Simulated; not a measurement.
# Current across vacuum gaps: Al(100) / 3.5 Å vacuum / Al(100) and others, part 2 of 2

Wanted: the decay constant and apparent barrier from a series of gaps about Al(100) / 3.5 Å vacuum / Al(100).

unnamed code; plane-wave DFT, LDA, PAW files; density and current solved under bias between two reservoirs (Landauer), atoms on ideal sites.

So far, voltage drop at 0.25 V (V): step 2 (gap of 3.5 Å) 0.177; step 3 (another cell, gap 4.5 A, plane to plane) 0.209.

**4. Gap of 5.5 Å, plane to plane**

The gap changes to 5.5 Å.

The cell differs from the one that the last finished run ended in (c 63.028 → 64.028 Å).

Input file input.yaml:

```yaml
crystal:
  lattice:
    - [2.862347037, 0.0, 0.0]
    - [0.0, 2.862347037, 0.0]
    - [0.0, 0.0, 64.02767]
  atoms:
    - { symbol: Al, position: [0.0, 0.0, 0.1093277328] }
    - { symbol: Al, position: [0.5, 0.5, 0.1409388316] }
    - { symbol: Al, position: [0.0, 0.0, 0.1725499304] }
    - { symbol: Al, position: [0.5, 0.5, 0.2041610291] }
    - { symbol: Al, position: [0.0, 0.0, 0.2357721279] }
    - { symbol: Al, position: [0.5, 0.5, 0.2673832267] }
    - { symbol: Al, position: [0.0, 0.0, 0.2989943254] }
    - { symbol: Al, position: [0.5, 0.5, 0.3306054242] }
    - { symbol: Al, position: [0.0, 0.0, 0.362216523] }
    - { symbol: Al, position: [0.5, 0.5, 0.3938276217] }
    - { symbol: Al, position: [0.0, 0.0, 0.4254387205] }
    - { symbol: Al, position: [0.5, 0.5, 0.4570498192] }
    - { symbol: Al, position: [0.5, 0.5, 0.5429501808] }
    - { symbol: Al, position: [0.0, 0.0, 0.5745612795] }
    - { symbol: Al, position: [0.5, 0.5, 0.6061723783] }
    - { symbol: Al, position: [0.0, 0.0, 0.637783477] }
    - { symbol: Al, position: [0.5, 0.5, 0.6693945758] }
    - { symbol: Al, position: [0.0, 0.0, 0.7010056746] }
    - { symbol: Al, position: [0.5, 0.5, 0.7326167733] }
    - { symbol: Al, position: [0.0, 0.0, 0.7642278721] }
    - { symbol: Al, position: [0.5, 0.5, 0.7958389709] }
    - { symbol: Al, position: [0.0, 0.0, 0.8274500696] }
    - { symbol: Al, position: [0.5, 0.5, 0.8590611684] }
    - { symbol: Al, position: [0.0, 0.0, 0.8906722672] }
kpoints:
  mp_grid: { grid: [7, 7, 1] }
hamiltonian:
  xc: lda
scf:
  occupations: { method: fermi_dirac, width: 0.1 }
  max_iter: 80
output:
  current_voltage:
    leads: [[5, 7], [17, 19]]
    bias: [0.25, 0.5, 1.0]
    kmesh: [14, 14]
    de: 0.036
    electrode_ends: [11, 12]
  write_potential: true
  write_density: true
  volumetric_format: npy
```

Command:

```console
dft run input.yaml --threads 8 --pin off --max-ram 14336MiB --backend cpu --events-out ev --progress --plain --runs-dir out
```

Numbers of over 12 decimals in the logs are rounded to 6 here.

Log:

```text
[...]
Crystal: 24 atoms, lattice volume = 524.581 Å³
Basis set: ecut = 420 eV, 10273 PW (Γ)
Bands: 60, of which v1, the nominal top of the filled ones, is band 36 counted from 1 (35 counted from 0)
Symmetry: 16 space group operations
[...]
k-points: 10 of 49
[...]
--- Current–voltage curve ---
[...]
electrodes : end at 29.26 and 34.76 Å
  density    : 110 bands, filled at a thermal energy of 1.000e-1 eV; current at 300 K
[...]
+0.25     3.7544e-7           4.7636e-7            3.8124e-7       8.3044e-8     +0.237           4.00e-3           50.2   8
      +0.5     8.2273e-7           9.7916e-7            8.3551e-7      2.3278e-10     +0.484           8.19e-3           50.9   5
[...]
At 0 V the conductance is 1.3810e-6 S, 1.6856e13 S/m².
[key lines of the parts left out:]
SCF converged after 7 iterations
Free energy (F): -12307.089981 eV
Fermi energy:    4.836772 eV
```

Elapsed: 4.1 min, on 8 threads of Arm Neoverse N1, shared host; peak memory 3 GiB.

This step gave:

* free energy: -12307.0900 eV
* energy at zero smearing: -12306.9369 eV
* Fermi energy: 4.837 eV
* conductance at 0 V: 1.69e13 S/m²
* conductance at 0 V per cell: 0.01782 G₀
* current at 0.25 V: 3.75e-7 A
* voltage drop at 0.25 V: 0.2375 V
* current at 0.5 V: 8.23e-7 A
* voltage drop at 0.5 V: 0.4837 V
* current at 1 V: 1.46e-6 A
* voltage drop at 1 V: 0.9817 V
* I/V at the lowest positive bias, per cell: 0.01938 G₀

Cell area 8.193 Å². The current through one cell, I by bias:

| bias (V) | current through one cell, I (μA) |
| --- | --- |
| 0.000 | 0 |
| 0.250 | 0.375 |
| 0.500 | 0.823 |
| 1.000 | 1.46 |

I/V at 0.25 V is 0.01938 G0 per cell, against 0.1033 at 4.5 Å.

**5. Gap of 6.5 Å, plane to plane**

The electrodes are moved to 6.5 Å; the physical settings stay.

The cell differs from the one that the last finished run ended in (c 64.028 → 65.028 Å).

Input file input.yaml:

```yaml
crystal:
  lattice:
    - [2.862347037, 0.0, 0.0]
    - [0.0, 2.862347037, 0.0]
    - [0.0, 0.0, 65.02767]
  atoms:
    - { symbol: Al, position: [0.0, 0.0, 0.1076464834] }
    - { symbol: Al, position: [0.5, 0.5, 0.1387714645] }
    - { symbol: Al, position: [0.0, 0.0, 0.1698964456] }
    - { symbol: Al, position: [0.5, 0.5, 0.2010214267] }
    - { symbol: Al, position: [0.0, 0.0, 0.2321464078] }
    - { symbol: Al, position: [0.5, 0.5, 0.2632713889] }
    - { symbol: Al, position: [0.0, 0.0, 0.29439637] }
    - { symbol: Al, position: [0.5, 0.5, 0.3255213511] }
    - { symbol: Al, position: [0.0, 0.0, 0.3566463322] }
    - { symbol: Al, position: [0.5, 0.5, 0.3877713134] }
    - { symbol: Al, position: [0.0, 0.0, 0.4188962945] }
    - { symbol: Al, position: [0.5, 0.5, 0.4500212756] }
    - { symbol: Al, position: [0.5, 0.5, 0.5499787244] }
    - { symbol: Al, position: [0.0, 0.0, 0.5811037055] }
    - { symbol: Al, position: [0.5, 0.5, 0.6122286866] }
    - { symbol: Al, position: [0.0, 0.0, 0.6433536678] }
    - { symbol: Al, position: [0.5, 0.5, 0.6744786489] }
    - { symbol: Al, position: [0.0, 0.0, 0.70560363] }
    - { symbol: Al, position: [0.5, 0.5, 0.7367286111] }
    - { symbol: Al, position: [0.0, 0.0, 0.7678535922] }
    - { symbol: Al, position: [0.5, 0.5, 0.7989785733] }
    - { symbol: Al, position: [0.0, 0.0, 0.8301035544] }
    - { symbol: Al, position: [0.5, 0.5, 0.8612285355] }
    - { symbol: Al, position: [0.0, 0.0, 0.8923535166] }
kpoints:
  mp_grid: { grid: [7, 7, 1] }
hamiltonian:
  xc: lda
scf:
  occupations: { method: fermi_dirac, width: 0.1 }
  max_iter: 80
output:
  current_voltage:
    leads: [[5, 7], [17, 19]]
    bias: [0.25, 0.5, 1.0]
    kmesh: [14, 14]
    de: 0.036
    electrode_ends: [11, 12]
  write_potential: true
  write_density: true
  volumetric_format: npy
```

Log:

```text
[...]
Crystal: 24 atoms, lattice volume = 532.774 Å³
Basis set: ecut = 420 eV, 10437 PW (Γ)
Bands: 60, of which v1, the nominal top of the filled ones, is band 36 counted from 1 (35 counted from 0)
Symmetry: 16 space group operations
[...]
k-points: 10 of 49
[...]
k-point 9: bands = [... 32 lower, 3.8880, 3.8881, 4.1300, 4.1302, 4.5211, 4.5227, 4.5729, 4.5732, ... 20 higher]
--- Current–voltage curve ---
[...]
electrodes : end at 29.26 and 35.76 Å
  density    : 110 bands, filled at a thermal energy of 1.000e-1 eV; current at 300 K
[...]
+1     2.0713e-7           2.3158e-7            2.0785e-7      7.2061e-11     +0.992           1.33e-2           50.1   5
  At 0 V the conductance is 2.0372e-7 S, 2.4865e12 S/m².
[key lines of the parts left out:]
SCF converged after 7 iterations
Free energy (F): -12307.072114 eV
Fermi energy:    4.698676 eV
```

Wall time 4.2 min (8 threads); peak memory 3.1 GiB; 26 min of CPU time.

Numbers from this step:

* free energy: -12307.0721 eV
* energy at zero smearing: -12306.9188 eV
* Fermi energy: 4.699 eV
* conductance at 0 V: 2.49e12 S/m²
* conductance at 0 V per cell: 0.002629 G₀
* current at 0.25 V: 5.38e-8 A
* voltage drop at 0.25 V: 0.2469 V
* current at 0.5 V: 1.14e-7 A
* voltage drop at 0.5 V: 0.4949 V
* current at 1 V: 2.07e-7 A
* voltage drop at 1 V: 0.9919 V
* I/V at the lowest positive bias, per cell: 0.002778 G₀

Cell area 8.193 Å². The current through one cell, I by bias:

| bias (V) | current through one cell, I (nA) |
| --- | --- |
| 0.000 | 0 |
| 0.250 | 53.8 |
| 0.500 | 114 |
| 1.000 | 207 |

I/V at 0.25 V is 0.002778 G0 per cell, against 0.01938 at 5.5 Å.

By hand for the two widest gaps: β = ln(0.0194/0.00278) / (6.5 − 5.5) Å = 1.94 Å⁻¹, and ħ²β²/8m = 0.9525 eV Å² × β² = 3.59 eV.

**6. The ladder**

Times are for 8 threads of Arm Neoverse N1, shared host. The runs compared:

| no. | gap (A, plane to plane) | I/V at the lowest positive bias, per cell (G₀) | current at 0.25 V (A) | current at 0.5 V (A) | time | memory (GiB) |
| --- | --- | --- | --- | --- | --- | --- |
| 1 | 3.5 | 0.4407 | 8.54e-6 | 1.65e-5 | 3.8 min | 3.0 |
| 2 | 4.5 | 0.1033 | 2.00e-6 | 4.12e-6 | 4 min | 3.0 |
| 3 | 5.5 | 0.01938 | 3.75e-7 | 8.23e-7 | 4.1 min | 3.0 |
| 4 | 6.5 | 0.002778 | 5.38e-8 | 1.14e-7 | 4.2 min | 3.1 |

The runs together. Transmission per spin at 0 V, zone mean against energy, zero at the Fermi level:

| energy (eV) | 3.5 | 4.5 | 5.5 | 6.5 |
| --- | --- | --- | --- | --- |
| -0.288 | 0.449 | 0.0858 | 0.0150 | 0.00165 |
| -0.252 | 0.449 | 0.110 | 0.0500 | 0.00256 |
| -0.216 | 0.446 | 0.0872 | 0.0243 | 0.0245 |
| -0.180 | 0.450 | 0.0870 | 0.0216 | 0.0425 |
| -0.144 | 0.445 | 0.0842 | 0.0374 | 0.00493 |
| -0.108 | 0.451 | 0.0853 | 0.0256 | 0.00223 |
| -0.072 | 0.474 | 0.0970 | 0.0166 | 0.00218 |
| -0.036 | 0.471 | 0.100 | 0.0156 | 0.00220 |
| 0.000 | 0.439 | 0.130 | 0.0161 | 0.00233 |
| 0.036 | 0.457 | 0.122 | 0.0176 | 0.00251 |
| 0.072 | 0.479 | 0.140 | 0.0227 | 0.00289 |
| 0.108 | 0.494 | 0.108 | 0.0378 | 0.00480 |
| 0.144 | 0.501 | 0.104 | 0.0302 | 0.0229 |
| 0.180 | 0.487 | 0.108 | 0.0594 | 0.0125 |
| 0.216 | 0.495 | 0.126 | 0.0481 | 0.0440 |
| 0.252 | 0.437 | 0.120 | 0.0298 | 0.0313 |
| 0.288 | 0.426 | 0.120 | 0.0617 | 0.00464 |

**7. Summary of results**

```
I/V at 0.25 V, gap 3.5 Å                      : 0.4407 G0 per cell
I/V at 0.25 V, gap 4.5 Å                      : 0.1033 G0 per cell
I/V at 0.25 V, gap 5.5 Å                      : 0.01938 G0 per cell
I/V at 0.25 V, gap 6.5 Å                      : 0.002778 G0 per cell
decay constant β over all gaps                : 1.69 Å⁻¹
decay constant β between the two widest gaps  : 1.94 Å⁻¹
apparent barrier ħ²β²/8m from the widest gaps : 3.59 eV
```

**Reading.** Between the two widest gaps the current (at 0.25 V) falls by a factor of 7.0 per ångström (β = 1.9 Å⁻¹), an apparent barrier of 3.6 eV. The gaps are counted from plane to plane of nuclei. Over all gaps β is 1.7 Å⁻¹, lower, since the current saturates towards contact (0.44 G0 per cell at 3.5 Å). An apparent barrier under the work function is expected while the two surface potentials overlap. At 1 V the share of the bias that falls between the cuts in the two leads rises from 73 % at 3.5 Å to 99.2 % at 6.5 Å. On every other k-point the current at 6.5 Å differs by up to 27 % (at 0.25 V), so the mesh isn't converged.

[Logs are printed without paths, hosts, clocks, repeated set-up lines and the standing remarks that a program may print on its own settings, such as how far it seeks lower states.]

[Hosts, paths, dates, database ids (printed as entryN), source tags and the programs' standing remarks are cut or masked in the printed files.]
